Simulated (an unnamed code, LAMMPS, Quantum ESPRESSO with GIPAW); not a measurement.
# Melt-quench, DFT and GIPAW on a model amorphous hafnium silicate

Aim: build a small model, relax it by DFT, and compute the NMR parameters of every atom, sorted by its surroundings. The system is an amorphous hafnium silicate of 33 atoms, Hf3Si8O22.

This is a report of a sequence of runs, with most program output left out.

### Step 1. A classical quench

A disordered network takes many picoseconds of dynamics to form, which is cheap only with a classical potential.

8 SiO2 and 3 ZrO2 are placed at random in a cube, melted at 4000 K and cooled at 20 K/ps under a pair potential with partial charges, then annealed from 600 K and put through a short minimisation. The parameters are a working set for making starting structures, not a validated force field for this composition.

glass.data reads:

```
glass

33 atoms
3 atom types

0 7.7970 xlo xhi
0 7.7970 ylo yhi
0 7.7970 zlo zhi

Masses

1 28.085 # Si
2 91.224 # Zr
3 15.999 # O

Atoms # charge

1 1 2.4000 1.6802 4.0337 2.7189
2 1 2.4000 4.5824 1.0044 4.3916
3 1 2.4000 0.7114 0.3837 3.0049
4 1 2.4000 2.9315 5.8748 1.2037
5 1 2.4000 2.4571 6.2349 3.3742
6 1 2.4000 3.9982 6.7704 4.2626
7 1 2.4000 2.8774 3.7022 7.1121
8 1 2.4000 6.8733 2.7804 0.8059
9 2 2.4000 1.3256 1.8549 5.8388
10 2 2.4000 1.2413 5.2798 1.2625
11 2 2.4000 6.0258 0.4669 2.0907
12 3 -1.2000 1.7044 4.9950 4.4577
13 3 -1.2000 0.1545 4.1129 6.9652
14 3 -1.2000 6.5283 2.8908 2.9435
15 3 -1.2000 6.9023 0.1113 7.7181
16 3 -1.2000 4.1492 7.3119 7.5600
17 3 -1.2000 3.0045 1.0701 1.0980
18 3 -1.2000 5.1721 3.3241 0.2908
19 3 -1.2000 0.4387 0.7592 4.7426
20 3 -1.2000 1.4835 6.4847 5.5294
21 3 -1.2000 7.5494 5.1304 5.3028
22 3 -1.2000 4.9034 4.7655 4.5034
23 3 -1.2000 5.5274 0.6403 5.8515
24 3 -1.2000 5.2652 5.2166 2.6696
[... 6 lines left out ...]
31 3 -1.2000 2.8823 2.8749 4.1317
32 3 -1.2000 0.6162 1.2439 1.2995
33 3 -1.2000 7.7488 4.9359 3.2872
```

in.glass reads:

```
units metal
atom_style charge
boundary p p p
read_data glass.data
pair_style hybrid/overlay coul/dsf 0.25 8.0 pedone 5.5
pair_coeff * * coul/dsf
pair_coeff 1 1 pedone 0 1 1 20 # Si-Si
pair_coeff 1 2 pedone 0 1 1 20 # Si-Zr
pair_coeff 1 3 pedone 0.340554 2.0067 2.1 1 # Si-O
pair_coeff 2 2 pedone 0 1 1 20 # Zr-Zr
pair_coeff 2 3 pedone 0.206237 2.479675 2.436997 1 # Zr-O
pair_coeff 3 3 pedone 0.042395 1.379316 3.618701 22 # O-O
neigh_modify every 1 delay 0 check yes one 4000
minimize 1e-6 1e-6 300 3000
reset_timestep 0
timestep 0.001
velocity all create 4000 5223 mom yes rot yes
thermo_style custom step temp pe press vol density
thermo 5000
fix 1 all nvt temp 4000 4000 0.1
run 20000
unfix 1
timestep 0.002
thermo 7708
dump 1 all custom 18500 quench.dump id type xs ys zs
dump_modify 1 sort id
fix 2 all nvt temp 4000 300 0.1
run 92500
unfix 2
undump 1
thermo 2500
fix 3 all npt temp 600 300 0.1 iso 1.0 1.0 1.0
run 15000
unfix 3
fix 4 all box/relax iso 0.0
minimize 1e-10 1e-8 2000 20000
write_dump all custom final.dump id type xs ys zs modify sort id
```

The run is started by

```
$ lmp -in in.glass -log none -nocite
```

After the quench: Zr replaced by Hf.

### Step 2. Relaxing the model

Shieldings move by ppm for hundredths of an ångström, so the atoms must first be relaxed by DFT. Cell and atoms are free.

This step: DFT, PBE, plane waves, PAW, scalar-relativistic, relaxation; PAW set soft_1 (unnamed code).

input.yaml reads:

```yaml
crystal:
  lattice:
    - [7.5851266758, 0.0, 0.0]
    - [0.0, 7.5851266758, 0.0]
    - [0.0, 0.0, 7.5851266758]
  atoms:
    - { symbol: Hf, position: [0.074898, 0.074846, 0.196782] }
    - { symbol: Hf, position: [0.447926, 0.965321, 0.407911] }
    - { symbol: Hf, position: [0.09375, 0.648274, 0.127924] }
    - { symbol: Si, position: [0.411371, 0.714852, 0.783022] }
    - { symbol: Si, position: [0.913196, 0.236591, 0.813948] }
    - { symbol: Si, position: [0.68137, 0.536831, 0.242827] }
    - { symbol: Si, position: [0.961847, 0.517716, 0.528861] }
    - { symbol: Si, position: [0.505203, 0.312491, 0.718483] }
[... 21 atom lines left out ...]
    - { symbol: O, position: [0.997202, 0.374263, 0.676058] }
    - { symbol: O, position: [0.545283, 0.407579, 0.160627] }
    - { symbol: O, position: [0.254401, 0.673191, 0.917429] }
    - { symbol: O, position: [0.590012, 0.789601, 0.901627] }
  symmetry: { detect: false }
kpoints:
  mp_grid: { grid: [2, 2, 2] }
scf:
  occupations: { method: fermi_dirac, width: 0.05 }
hamiltonian:
  xc: pbe
  pseudopotentials: { kind: paw, paw: { folder: soft_1 } }
output:
  forces: true
  stress: true
relax:
  f_tol: 0.04
  max_steps: 150
  escape_saddle: false
  cell: { stress_tol: 0.4, fix: [] }
```

The run is started by

```
$ dft run input.yaml --threads 4 --pin off --max-ram 16384MiB --backend cpu --events-out ev --progress --plain --runs-dir out
```

Run time: 2.5 min. Hardware: 4 threads of Arm Neoverse V1, shared host; peak memory 1.7 GiB; 9.7 min of CPU time.

Step by step:

| step | energy less that of the first step (eV) | largest force component (eV/Å) | pressure (GPa) | volume (Å³) |
| --- | --- | --- | --- | --- |
| 1 | 0.0000 | 3.3147 | 3.64 | 436.40 |
| 2 | -1.5694 | 1.8813 | 3.69 | 431.60 |
| 3 | -2.2116 | 0.9907 | -0.16 | 444.08 |
| 4 | -2.5383 | 0.4839 | 0.02 | 448.69 |
| 5 | -2.6549 | 0.2610 | -0.10 | 453.77 |
| 6 | -2.6564 | 0.3965 | -0.71 | 458.85 |
| 7 | -2.7142 | 0.3513 | 0.14 | 457.07 |
| 8 | -2.7256 | 0.0563 | -0.01 | 457.25 |
| 9 | -2.7265 | 0.0201 | 0.01 | 457.22 |
| 10* | -2.8603 | 0.0231 | 0.46 | 457.22 |
| 11 | -2.8719 | 0.0531 | 0.01 | 459.76 |
| 12 | -2.8722 | 0.1399 | 0.07 | 460.61 |
| 13 | -2.8727 | 0.0187 | -0.01 | 460.83 |
| 14* | -2.8822 | 0.0191 | 0.00 | 460.83 |

Relaxation steps marked * repeat the geometry before them on a plane-wave basis chosen anew for their cell, so energy and pressure can jump there.

| cell as run | before | after | change |
| --- | --- | --- | --- |
| a (Å) | 7.585 | 7.457 | -1.7 % |
| b (Å) | 7.585 | 7.738 | +2.0 % |
| c (Å) | 7.585 | 8.032 | +5.9 % |
| α (°) | 90.00 | 86.30 | -4.1 % |
| β (°) | 90.00 | 94.81 | +5.3 % |
| γ (°) | 90.00 | 90.36 | +0.4 % |
| volume (Å³/atom) | 13.22 | 13.96 | +5.6 % |

The atoms that moved most (Å, as changes of fractional coordinates times the final cell):

| atom | dx | dy | dz | length |
| --- | --- | --- | --- | --- |
| Hf2 | -0.430 | 0.205 | 0.585 | 0.755 |
| O25 | -0.365 | 0.168 | -0.494 | 0.637 |
| O12 | 0.126 | 0.244 | -0.541 | 0.606 |
| O29 | -0.519 | 0.024 | 0.312 | 0.606 |
| O17 | 0.485 | -0.324 | 0.100 | 0.592 |
| O13 | 0.320 | 0.253 | 0.255 | 0.481 |
| O26 | 0.235 | -0.345 | -0.235 | 0.479 |
| O32 | 0.188 | -0.054 | 0.426 | 0.469 |

The relaxed structure:

```xyz
33
Lattice="7.4497 -0.0185 -0.3244 -0.0185 7.7338 0.2540 -0.3244 0.2540 8.0210" Properties=species:S:1:pos:R:3 pbc="T T T"
Hf    0.4394    0.6133    1.4125
Hf    2.7571    7.7660    3.9572
Hf    0.8624    5.1293    1.4198
Si    2.7740    5.6176    6.5975
Si    6.5185    2.1004    6.0282
Si    5.3693    3.9815    1.7367
Si    7.0923    4.3453    4.0179
Si    3.3281    2.6107    5.8770
Si    6.2611    7.4759    4.2772
Si    5.1409    6.5390    0.5212
Si    3.5758    1.5563    0.7026
O     6.6937    0.6176    5.3329
O     0.8673    4.3106    3.2679
O     3.0523    4.2109    5.8223
O     2.6252    1.9922    7.2422
O     4.9295    2.4184    6.0568
O     6.6786    4.0036    0.7841
O    -0.0302    1.6681   -0.1682
O     2.2081    6.6521    5.4695
O     5.7332    3.7272    3.3001
O     6.8267    6.6487    0.5841
O     4.6126    0.2831    0.7014
O     2.3511    1.3639    1.7817
O     4.6535    7.4501    3.9859
O    -0.4756    0.6199    3.1204
O     4.6680    5.4745    1.6659
O     1.6049    6.7793    2.3589
O     6.7957    5.9294    4.4207
O     2.7438    1.7809    4.6137
O     7.3116    3.3566    5.3096
O     4.3333    2.8769    1.2077
O     1.7736    5.3803    7.8727
O     4.2172    6.2886    7.1185
```

### Step 3. Field gradients

Quadrupolar couplings follow from the ground-state density, with its shape near the nuclei restored by PAW, so they come from a single point.

This step: DFT, PBE, plane waves, PAW, scalar-relativistic, field gradients; PAW set soft_1, on the relaxed atoms.

input.yaml reads:

```yaml
crystal:
  lattice:
    - [7.44967903, -0.01853496, -0.32437364]
    - [-0.01853496, 7.73381964, 0.25397082]
    - [-0.32437364, 0.25397082, 8.02097285]
  atoms:
    - { symbol: Hf, position: [0.06684967, 0.07366884, 0.17647584] }
    - { symbol: Hf, position: [0.39336704, 0.98940762, 0.47793496] }
[... 25 atom lines left out ...]
    - { symbol: O, position: [0.93869099, 0.7503694, 0.56534776] }
    - { symbol: O, position: [0.3942892, 0.21203031, 0.58443696] }
    - { symbol: O, position: [1.01253565, 0.41378515, 0.68980912] }
    - { symbol: O, position: [0.58968135, 0.36806351, 0.16276619] }
    - { symbol: O, position: [0.28204581, 0.66444103, 0.97188293] }
    - { symbol: O, position: [0.60667294, 0.78545529, 0.88714672] }
  symmetry: { detect: false }
kpoints:
  mp_grid: { grid: [2, 2, 2] }
scf:
  occupations: { method: fixed }
hamiltonian:
  xc: pbe
  pseudopotentials: { kind: paw, frozen_core: stored, paw: { folder: soft_1 } }
output:
  forces: true
  stress: true
  efg: { quadrupole_moments_barn: { Hf: 3.365, O: -0.02558 } }
  write_density: true
  write_potential: true
  elf: true
  volumetric_format: npy
```

It took 22 s on 4 threads; peak memory 1.7 GiB.

The largest coupling is 4045.2 MHz, on Hf3 (Hf[5]).

Valence density in the bc plane at fractional x = 0.393, with atoms of Hf and Si and O within 0.2 Å of it. It is the smooth field of the valence electrons, not physical close to the nuclei.

Values in e/Å³, 12 rows by 16 columns, each cell a mean:
```
 0  0  1  5  4  1  0  0  0  0  1  1  0  0  0  0
 0  0  1  4  3  1  0  0  0  0  0  0  0  0  0  0
 0  0  0  0  1  0  0  1  2  1  0  0  1  1  0  0
 0  0  0  1  1  0  0  1  3  2  0  0  1  2  1  0
 0  0  2  6  3  1  0  0  0  0  0  0  1  1  1  1
16  2  2  4  2  0  0  0  0  0  0  0  0  0  2 16
25  3  0  0  0  0  0  0  0  0  0  0  0  0  3 22
 1  0  0  0  0  0  0  0  0  0  0  0  0  0  0  1
 0  1  2  1  0  0  0  0  0  0  0  0  0  0  0  0
 0  1  2  2  1  0  0  0  0  0  0  0  0  0  0  0
 0  0  0  1  0  0  0  0  0  0  0  0  0  0  0  0
 0  0  0  1  1  0  0  0  0  0  0  0  0  0  0  0
```
Columns run along b (7.7 Å), rows up along c (8.0 Å). Atoms in or near the plane, at fractional coordinates: Hf at (0.99, 0.48), Si at (0.70, 0.82), O at (0.23, 0.91), O at (0.21, 0.58).

ELF in the bc plane at fractional x = 0.393, with atoms of Hf and Si and O within 0.2 Å of it. It is the smooth field of the valence electrons, not physical close to the nuclei.

Ten even steps from '_' (0.00) to '@' (0.85), each cell a mean:
```
__::**@@%%%%@@%%--______==##%%%%**--..______
__--##@@##==%%%%==______::++####++::..______
__::##@@%%##%%%%--__..::::::--==::::..______
____--##%%@@@@**::--++****==::::::::--::..__
______::==++++----##%%@@@@%%==::--**##++==..
____....::--::..==%%@@%%@@@@++::**@@@@%%##==
....==**##%%**----%%@@@@@@%%==::##@@@@@@%%++
__::##@@%%@@@@**::==%%@@@@##::..**@@@@@@%%--
::::**@@++**@@##::..==**##==__..++%%%%##--::
%%====%%####@@##--____::::..____--++==--++%%
@@%%--**@@@@@@##::________________....==%%@@
@@@@==::**##**==..____________________++@@@@
@@%%--__......________________________--##@@
**==........______________________......--++
....==####++::____________________::--::..__
..==%%@@@@%%++..__________________::====::__
..++%%@@@@@@++..__________________..::--::__
..==%%@@@@%%++..____________________....____
__--**%%@@##--..____________________________
__..--====--::..________..----::..__________
__....::--==--..________--******==..________
__..--**%%@@%%++..____..==##%%##++::________
```
Columns run along b (7.7 Å), rows up along c (8.0 Å). Atoms in or near the plane, at fractional coordinates: Hf at (0.99, 0.48), Si at (0.70, 0.82), O at (0.23, 0.91), O at (0.21, 0.58).

### Step 4. The SCF step for GIPAW

The magnetic response is built on the occupied wave functions of its own program, converged tightly since errors pass straight into the currents.

A patched development version of Quantum ESPRESSO. The PAW files were made with ld1.x from the pslibrary 1.0.0 recipes, with GIPAW reconstruction switched on.

scf.in reads:

```
&control
  calculation = 'scf'
  prefix = 'x'
  outdir = './tmp/'
  pseudo_dir = './'
/
&system
  ibrav = 0
  nat = 33
  ntyp = 3
  ecutwfc = 50
  ecutrho = 330
  nbnd = 100
  nosym = .true.
/
&electrons
  conv_thr = 1.0d-09
  mixing_beta = 0.7
  electron_maxstep = 100
/
ATOMIC_SPECIES
  Hf 178.490 Hf.pbe-spn-kjpaw_psl.1.0.0-gipaw.UPF
  Si 28.085 Si.pbe-n-kjpaw_psl.1.0.0-gipaw.UPF
  O 15.999 O.pbe-n-kjpaw_psl.1.0.0-gipaw.UPF
CELL_PARAMETERS angstrom
  7.44967903 -0.01853496 -0.32437364
  -0.01853496 7.73381964 0.25397082
  -0.32437364 0.25397082 8.02097285
ATOMIC_POSITIONS crystal
  Hf 0.06684967 0.07366884 0.17647584
  Hf 0.39336704 0.98940762 0.47793496
  Hf 0.12442355 0.65823675 0.16120620
  Si 0.40967356 0.70052651 0.81691633
  Si 0.90960218 0.24813116 0.78048700
  Si 0.73201843 0.50902337 0.23000147
  Si 0.97616585 0.54701522 0.52308537
  Si 0.47984191 0.31434747 0.74215641
[... 21 atom lines left out ...]
  O 1.01253565 0.41378515 0.68980912
  O 0.58968135 0.36806351 0.16276619
  O 0.28204581 0.66444103 0.97188293
  O 0.60667294 0.78545529 0.88714672
K_POINTS automatic
  2 2 2 1 1 1
```

The run is started by

```
$ mpirun -np 4 pw.x -nk 2 -in scf.in > scf.out
```

### Step 5. Magnetic response

A weak, long-wave magnetic field induces currents, and the field that they make at each nucleus is its shielding.

nmr.in reads:

```
&inputgipaw
  job = 'nmr'
  prefix = 'x'
  tmp_dir = './tmp/'
  restart_mode = 'from_scratch'
  verbosity = 'low'
  q_gipaw = 0.01
  spline_ps = .true.
  conv_threshold = 1.0d-12
  use_nmr_macroscopic_shape = .false.
  pawproj(1) = .true.
  pawproj(2) = .true.
  pawproj(3) = .true.
/
```

The run is started by

```
$ mpirun -np 4 gipaw.x -in nmr.in > nmr.out
```

This build of gipaw.x prints that it isn't audited and that its numbers are no references by themselves.

The f-sum rule, a check on cutoff and mesh, is missed by at most 0.035 electrons on its diagonal, or 0.001 an atom.

(Continued in part 2 of 2.)

[Logs are printed without paths, hosts, clocks, repeated set-up lines and the standing remarks that a program may print on its own settings, such as how far it seeks lower states.]

[Hosts, paths, dates, database ids (printed as entryN), source tags and the programs' standing remarks are cut or masked in the printed files.]

[Where a shifted k mesh is named, it is that of the shielding runs; field gradients and relaxations by the unnamed code can have run on the unshifted mesh.]

[This study's Quantum ESPRESSO runs used a patched development version (8.0dev).]
